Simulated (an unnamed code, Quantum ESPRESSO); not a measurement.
# 1T-TiS2, 2 layers, AB stacking: capacitance across a vacuum gap, part 2 of 5

Aim: potential against charge for 1T-TiS2, 2 layers, AB stacking facing a metal electrode, and the capacitance that follows.

Quantum ESPRESSO 7.5; plane-wave DFT, PBE, GBRV ultrasoft pseudopotentials; geometry by the unnamed code with PAW datasets.

So far: Starting point; Geometry from the unnamed code.

## 3. Ground state: charge -0.0302 e

ESM with bc3 puts vacuum below and a metal electrode at the cell's upper end, z = c/2, which holds the counter charge and sets the zero of potential. tot_charge counts missing electrons, so a negative value adds electrons. The energies and forces that the log prints for charged cells are not used here.

Level of this step: plane-wave DFT, PBE, GBRV ultrasoft pseudopotentials (Quantum ESPRESSO 7.5).

File q0.in:

```
&control
  prefix = 'q0'
  outdir = './out'
  pseudo_dir = './pseudo'
  calculation = 'scf'
  tprnfor = .true.
/
&system
  ibrav = 0
  nat = 6
  ntyp = 2
  ecutwfc = 40
  ecutrho = 200
  occupations = 'smearing'
  smearing = 'fd'
  degauss = 0.004
  assume_isolated = 'esm'
  esm_bc = 'bc3'
  tot_charge = -0.0302
/
&electrons
  conv_thr = 1e-08
  mixing_beta = 0.4
  electron_maxstep = 120
  mixing_mode = 'local-TF'
/
ATOMIC_SPECIES
  S   32.0600  s_pbe_v1.4.uspp.F.UPF
  Ti  47.8670  ti_pbe_v1.4.uspp.F.UPF
CELL_PARAMETERS angstrom
  3.36452520727065 -0.00000000000000 -0.00000000000000
  -1.68226260363533 2.91376430116949 -0.00000000000000
  -0.00000000000000 -0.00000000000000 25.52776578450000
ATOMIC_POSITIONS crystal
  S   0.666666666667 0.333333333333 -0.131155875106
  Ti  0.000000000000 -0.000000000000 -0.074917167663
  S   0.333333333333 0.666666666667 -0.018980912679
  S   -0.000000000000 -0.000000000000 0.097326984185
  Ti  0.333333333333 0.666666666667 0.153263236171
  S   0.666666666667 0.333333333333 0.209501940206
K_POINTS automatic
  24 24 1 0 0 0
```

Run with:

```console
> OMP_NUM_THREADS=1 mpirun -n 4 pw.x -nk 4 -in q0.in > q0.out
```

Log:

```text
Program PWSCF v.7.5 starts
[citation notice left out]

     Parallel version (MPI & OpenMP), running on       4 processor cores
     Number of MPI processes:                 4
     Threads/MPI process:                     1

     MPI processes distributed on     1 nodes
[...]
Current dimensions of program PWSCF are:
     Max number of different atomic species (ntypx) = 10
     Max number of k-points (npk) =  40000
     Max angular momentum in pseudopotentials (lmaxx) =  4
     Message from routine setup:
     using ibrav=0 with symmetry is DISCOURAGED, use correct ibrav instead

     K-points division:     npool     =       4
     Subspace diagonalization in iterative solution of the eigenvalue problem:
     a serial algorithm will be used

     G-vector sticks info
     --------------------
     sticks:   dense  smooth     PW     G-vecs:    dense   smooth      PW
     Sum         559     439    139                80827    57621    9641

     Using Slab Decomposition

     bravais-lattice index     =            0
     lattice parameter (alat)  =       6.3580  a.u.
     unit-cell volume          =    1688.8365 (a.u.)^3
     number of atoms/cell      =            6
     number of atomic types    =            2
     number of electrons       =        48.03
     number of Kohn-Sham states=           29
     kinetic-energy cutoff     =      40.0000  Ry
     charge density cutoff     =     200.0000  Ry
     scf convergence threshold =      1.0E-08
     mixing beta               =       0.4000
     number of iterations used =            8  local-TF  mixing
     Exchange-correlation=  SLA  PW   PBX  PBC
                           (   1   4   3   4   0   0   0)

     Effective Screening Medium Method
     =================================
     Boundary Conditions: Vacuum-Slab-Metal
     total charge in unit cell        =  -0.0302
     grid points for fit at edges     =        4

     celldm(1)=   6.358031  celldm(2)=   0.000000  celldm(3)=   0.000000
     celldm(4)=   0.000000  celldm(5)=   0.000000  celldm(6)=   0.000000

     crystal axes: (cart. coord. in units of alat)
               a(1) = (   1.000000  -0.000000  -0.000000 )
               a(2) = (  -0.500000   0.866025  -0.000000 )
               a(3) = (  -0.000000  -0.000000   7.587331 )

     reciprocal axes: (cart. coord. in units 2 pi/alat)
               b(1) = (  1.000000  0.577350  0.000000 )
               b(2) = (  0.000000  1.154701  0.000000 )
               b(3) = (  0.000000  0.000000  0.131799 )

     PseudoPot. # 1 for S  read from file:
     ./pseudo/s_pbe_v1.4.uspp.F.UPF
     Pseudo is Ultrasoft + core correction, Zval =  6.0
     Generated by new atomic code, or converted to UPF format
     Using radial grid of  907 points,  6 beta functions with:
                l(1) =   0
                l(2) =   0
                l(3) =   1
                l(4) =   1
                l(5) =   2
                l(6) =   2
     Q(r) pseudized with  8 coefficients,  rinner =    1.300   1.300   1.300
                                                       1.300   1.300

     PseudoPot. # 2 for Ti read from file:
     ./pseudo/ti_pbe_v1.4.uspp.F.UPF
     Pseudo is Ultrasoft + core correction, Zval = 12.0
     Generated by new atomic code, or converted to UPF format
     Using radial grid of  851 points,  6 beta functions with:
                l(1) =   0
                l(2) =   0
                l(3) =   1
                l(4) =   1
                l(5) =   2
                l(6) =   2
     Q(r) pseudized with  6 coefficients,  rinner =    1.000   1.000   1.000
                                                       1.000   1.000

     atomic species   valence    mass     pseudopotential
     S                 6.00    32.06000     S ( 1.00)
     Ti               12.00    47.86700     Ti( 1.00)

      6 Sym. Ops. (no inversion) found

   Cartesian axes

     site n.     atom                  positions (alat units)
         1        S      tau(   1) = (   0.5000000   0.2886751  -0.9951230  )
         2        Ti     tau(   2) = (   0.0000000   0.0000000  -0.5684213  )
         3        S      tau(   3) = (  -0.0000000   0.5773503  -0.1440145  )
         4        S      tau(   4) = (   0.0000000   0.0000000   0.7384520  )
         5        Ti     tau(   5) = (  -0.0000000   0.5773503   1.1628589  )
         6        S      tau(   6) = (   0.5000000   0.2886751   1.5895605  )

     number of k points=    61  Fermi-Dirac smearing, width (Ry)=  0.0040
                       cart. coord. in units 2pi/alat
        k(    1) = (   0.0000000   0.0000000   0.0000000), wk =   0.0034722
        k(    2) = (   0.0000000   0.0481125   0.0000000), wk =   0.0208333
        k(    3) = (   0.0000000   0.0962250   0.0000000), wk =   0.0208333
        k(    4) = (   0.0000000   0.1443376   0.0000000), wk =   0.0208333
        k(    5) = (   0.0000000   0.1924501   0.0000000), wk =   0.0208333
        k(    6) = (   0.0000000   0.2405626   0.0000000), wk =   0.0208333
        k(    7) = (   0.0000000   0.2886751   0.0000000), wk =   0.0208333
        k(    8) = (   0.0000000   0.3367877   0.0000000), wk =   0.0208333
        k(    9) = (   0.0000000   0.3849002   0.0000000), wk =   0.0208333
        k(   10) = (   0.0000000   0.4330127   0.0000000), wk =   0.0208333
[...]
k(   61) = (   0.3333333   0.5773503   0.0000000), wk =   0.0069444

     Dense  grid:    80827 G-vectors     FFT dimensions: (  30,  30, 225)

     Smooth grid:    57621 G-vectors     FFT dimensions: (  25,  25, 200)

     Check: negative core charge=   -0.000001

     Initial potential from superposition of free atoms

     starting charge      45.9998, renormalised to      48.0302

     negative rho (up, down):  6.705E-03 0.000E+00
     Starting wfcs are   36 randomized atomic wfcs

     Self-consistent Calculation

     iteration #  1     ecut=    40.00 Ry     beta= 0.40
     Davidson diagonalization with overlap
     ethr =  1.00E-02,  avg # of iterations =  2.0

     Threshold (ethr) on eigenvalues was too large:
     Diagonalizing with lowered threshold

     Davidson diagonalization with overlap
     ethr =  9.45E-04,  avg # of iterations =  7.4

     negative rho (up, down):  5.620E-03 0.000E+00

     total energy              =    -335.50253397 Ry
[...]
estimated scf accuracy    <       0.64135819 Ry

     iteration #  7     ecut=    40.00 Ry     beta= 0.40
[...]
negative rho (up, down):  3.719E-03 0.000E+00

[...]
total energy              =    -335.53926131 Ry
     estimated scf accuracy    <       0.16846802 Ry

     iteration #  8     ecut=    40.00 Ry     beta= 0.40
[...]
negative rho (up, down):  3.240E-03 0.000E+00

[...]
total energy              =    -335.56200258 Ry
     estimated scf accuracy    <       0.26305304 Ry

     iteration #  9     ecut=    40.00 Ry     beta= 0.40
[...]
negative rho (up, down):  3.469E-03 0.000E+00

[...]
total energy              =    -335.44908554 Ry
     estimated scf accuracy    <       0.34175294 Ry

     iteration # 10     ecut=    40.00 Ry     beta= 0.40
[...]
negative rho (up, down):  3.464E-03 0.000E+00

[...]
total energy              =    -335.48738868 Ry
     estimated scf accuracy    <       0.08346397 Ry

     iteration # 11     ecut=    40.00 Ry     beta= 0.40
[...]
negative rho (up, down):  3.281E-03 0.000E+00

[...]
total energy              =    -335.49593840 Ry
     estimated scf accuracy    <       0.09362200 Ry

     iteration # 12     ecut=    40.00 Ry     beta= 0.40
[...]
negative rho (up, down):  3.505E-03 0.000E+00

[...]
total energy              =    -335.46970690 Ry
     estimated scf accuracy    <       0.08997088 Ry

[... 51 further iterations ...]
     iteration # 64     ecut=    40.00 Ry     beta= 0.40
[...]
negative rho (up, down):  6.144E-03 0.000E+00

[...]
total energy              =    -335.47100483 Ry
     estimated scf accuracy    <       0.00000427 Ry

     iteration # 65     ecut=    40.00 Ry     beta= 0.40
[...]
negative rho (up, down):  6.105E-03 0.000E+00

[...]
total energy              =    -335.47112131 Ry
     estimated scf accuracy    <       0.00000352 Ry

     iteration # 66     ecut=    40.00 Ry     beta= 0.40
[...]
negative rho (up, down):  6.068E-03 0.000E+00

[...]
total energy              =    -335.47147632 Ry
     estimated scf accuracy    <       0.00000278 Ry

     iteration # 67     ecut=    40.00 Ry     beta= 0.40
[...]
negative rho (up, down):  6.104E-03 0.000E+00

[...]
total energy              =    -335.47120007 Ry
     estimated scf accuracy    <       0.00000098 Ry

     iteration # 68     ecut=    40.00 Ry     beta= 0.40
[...]
negative rho (up, down):  6.139E-03 0.000E+00

[...]
total energy              =    -335.47102547 Ry
     estimated scf accuracy    <       0.00000665 Ry

     iteration # 69     ecut=    40.00 Ry     beta= 0.40
[...]
negative rho (up, down):  6.164E-03 0.000E+00

[...]
total energy              =    -335.47063992 Ry
     estimated scf accuracy    <       0.00000167 Ry

     iteration # 70     ecut=    40.00 Ry     beta= 0.40
[...]
negative rho (up, down):  6.172E-03 0.000E+00

[...]
total energy              =    -335.47056925 Ry
     estimated scf accuracy    <       0.00000007 Ry

     iteration # 71     ecut=    40.00 Ry     beta= 0.40
[...]
negative rho (up, down):  6.172E-03 0.000E+00

[...]
total energy              =    -335.47057404 Ry
     estimated scf accuracy    <       0.00000009 Ry

     iteration # 72     ecut=    40.00 Ry     beta= 0.40
[...]
negative rho (up, down):  6.173E-03 0.000E+00

[...]
total energy              =    -335.47052458 Ry
     estimated scf accuracy    <       0.00000004 Ry

     iteration # 73     ecut=    40.00 Ry     beta= 0.40
[...]
negative rho (up, down):  6.176E-03 0.000E+00

[...]
End of self-consistent calculation

          k = 0.0000 0.0000 0.0000 (  7165 PWs)   bands (ev):

   -59.7935 -59.7536 -36.0287 -35.9913 -35.9773 -35.9773 -35.9352 -35.9352
   -15.9507 -15.7816 -14.7564 -14.5155  -7.2932  -6.6067  -4.9256  -4.9256
    -4.8722  -4.8722  -4.1768  -3.1155  -2.1403  -2.1403  -2.0463  -2.0463
    -1.6994  -1.6994  -1.6554  -1.6554  -1.2049

          k = 0.0000 0.0481 0.0000 (  7209 PWs)   bands (ev):

   -59.7933 -59.7534 -36.0282 -35.9908 -35.9798 -35.9778 -35.9378 -35.9358
   -15.9292 -15.7604 -14.7479 -14.5088  -7.2688  -6.5846  -5.0216  -4.9577
    -4.9184  -4.8645  -4.0635  -3.0763  -2.3924  -2.3009  -2.2932  -2.2064
    -1.6011  -1.5517  -1.5486  -1.4980  -1.1577

          k = 0.0000 0.0962 0.0000 (  7245 PWs)   bands (ev):

   -59.7925 -59.7526 -36.0267 -35.9893 -35.9874 -35.9795 -35.9453 -35.9375
   -15.8655 -15.6974 -14.7227 -14.4893  -7.1967  -6.5201  -5.2613  -5.1190
    -4.8981  -4.8429  -3.8472  -3.0015  -2.8613  -2.7759  -2.5532  -2.4680
    -1.5420  -1.4833  -1.3065  -1.2474  -1.0262

          k = 0.0000 0.1443 0.0000 (  7273 PWs)   bands (ev):

   -59.7914 -59.7515 -36.0243 -35.9993 -35.9869 -35.9823 -35.9572 -35.9402
   -15.7618 -15.5950 -14.6822 -14.4579  -7.0802  -6.4185  -5.5268  -5.3227
    -4.8688  -4.8111  -3.6518  -3.4472  -3.3289  -2.8953  -2.8142  -2.7268
    -1.5680  -1.4966  -1.0737  -1.0108  -0.8707

          k = 0.0000 0.1925 0.0000 (  7265 PWs)   bands (ev):

   -59.7899 -59.7500 -36.0214 -36.0146 -35.9858 -35.9839 -35.9727 -35.9437
   -15.6216 -15.4570 -14.6281 -14.4166  -6.9265  -6.2941  -5.7761  -5.5315
    -4.8372  -4.7760  -4.0525  -3.9530  -3.4620  -3.0509  -2.9601  -2.8858
    -1.6458  -1.5526  -0.8814  -0.8144  -0.7277

          k = 0.0000 0.2406 0.0000 (  7267 PWs)   bands (ev):

   -59.7882 -59.7483 -36.0330 -36.0173 -35.9910 -35.9899 -35.9799 -35.9478
   -15.4505 -15.2893 -14.5633 -14.3678  -6.7525  -6.1911  -5.9807  -5.7010
    -4.8122  -4.7464  -4.6368  -4.5506  -3.3949  -3.2500  -3.1549  -2.9788
    -1.7565  -1.6334  -0.7414  -0.6715  -0.6065

[...]
the Fermi energy is    -2.2209 ev

!    total energy              =    -335.47049262 Ry
     estimated scf accuracy    <          8.9E-09 Ry
     smearing contrib. (-TS)   =      -0.00074392 Ry
     internal energy E=F+TS    =    -335.46974870 Ry

     The total energy is F=E-TS. E is the sum of the following terms:
     one-electron contribution =  -31309.07067721 Ry
     hartree contribution      =   15653.01628801 Ry
     xc contribution           =     -69.89340792 Ry
     ewald contribution        =   15390.47804842 Ry

     convergence has been achieved in  73 iterations

     negative rho (up, down):  6.176E-03 0.000E+00

     Forces acting on atoms (cartesian axes, Ry/au):

     atom    1 type  1   force =     0.00000000    0.00000000   -0.00351219
     atom    2 type  2   force =     0.00000000   -0.00000000   -0.00305634
     atom    3 type  1   force =     0.00000000    0.00000000   -0.00073002
     atom    4 type  1   force =     0.00000000    0.00000000    0.00208900
     atom    5 type  2   force =     0.00000000    0.00000000   -0.00054340
     atom    6 type  1   force =     0.00000000    0.00000000    0.00589862

     Total force =     0.007853     Total SCF correction =     0.000414

[...]
=------------------------------------------------------------------------------=
   JOB DONE.
=------------------------------------------------------------------------------=
[...]
```

Read from the output:

| Quantity | Value |
| --- | --- |
| Fermi energy | -2.221 eV |
| vacuum line at the lower end of the cell, over the Fermi level | 5.834 eV |
| slope of the potential above | -0.5574 eV/Å |
| vacuum line at the upper end of the cell, over the Fermi level | 2.221 eV |

The potential energy, planar mean oscillates, so the rows of the table below give means over windows of 1 Å about each position, cut where the curve ends. Its maxima inside the range that stand out by 2 % of the span (Å: eV): -2.7: -5.70, -1.1: -5.78, 1.0: 4.93, 3.2: -5.84, 4.7: -5.71, 7.2: 5.16. Its minima: -3.3: -11.6, -1.9: -14.8, -0.6: -11.6, 2.5: -11.6, 3.9: -14.8, 5.3: -11.6.

Electrostatic potential energy of an electron; zero at the Fermi level. Potential energy, planar mean against z; means over each step:

```
z (Å)  potential energy, planar mean (eV)
  -12                                5.83
  -11                                5.83
  -10                                5.83
   -9                                5.83
   -8                                5.83
   -7                                5.83
   -6                                5.82
   -5                                5.47
   -4                               -1.20
   -3                               -8.70
   -2                               -12.1
   -1                               -8.40
    0                               -3.84
    1                                4.50
    2                               -3.85
    3                               -8.43
    4                               -12.1
    5                               -8.77
    6                               -1.36
    7                                5.01
    8                                4.85
    9                                4.32
   10                                3.76
   11                                3.20
   12                                2.65
```

The run needed 73 iterations to bring the estimated error under 1e-08 Ry.

Inside the slab this potential holds the local part of the pseudopotentials, which can be repulsive at the nuclei; only its value in the vacuum has a meaning of its own.

Gauss's law asks for a slope of 180.95 q/A = -0.557 eV/Å in the gap; the run gives -0.557.

[end of part 2 of 5]

[Logs are printed without paths, hosts, clocks, repeated set-up lines and the standing remarks that a program may print on its own settings, such as how far it seeks lower states.]

[Hosts, paths, dates, database ids (printed as entryN), source tags and the programs' standing remarks are cut or masked in the printed files.]

[Maps of the electrostatic potential energy from the unnamed code leave out the sawtooth potential of an applied field or a dipole correction, so their vacuum need not be flat; planar profiles and work functions include it.]
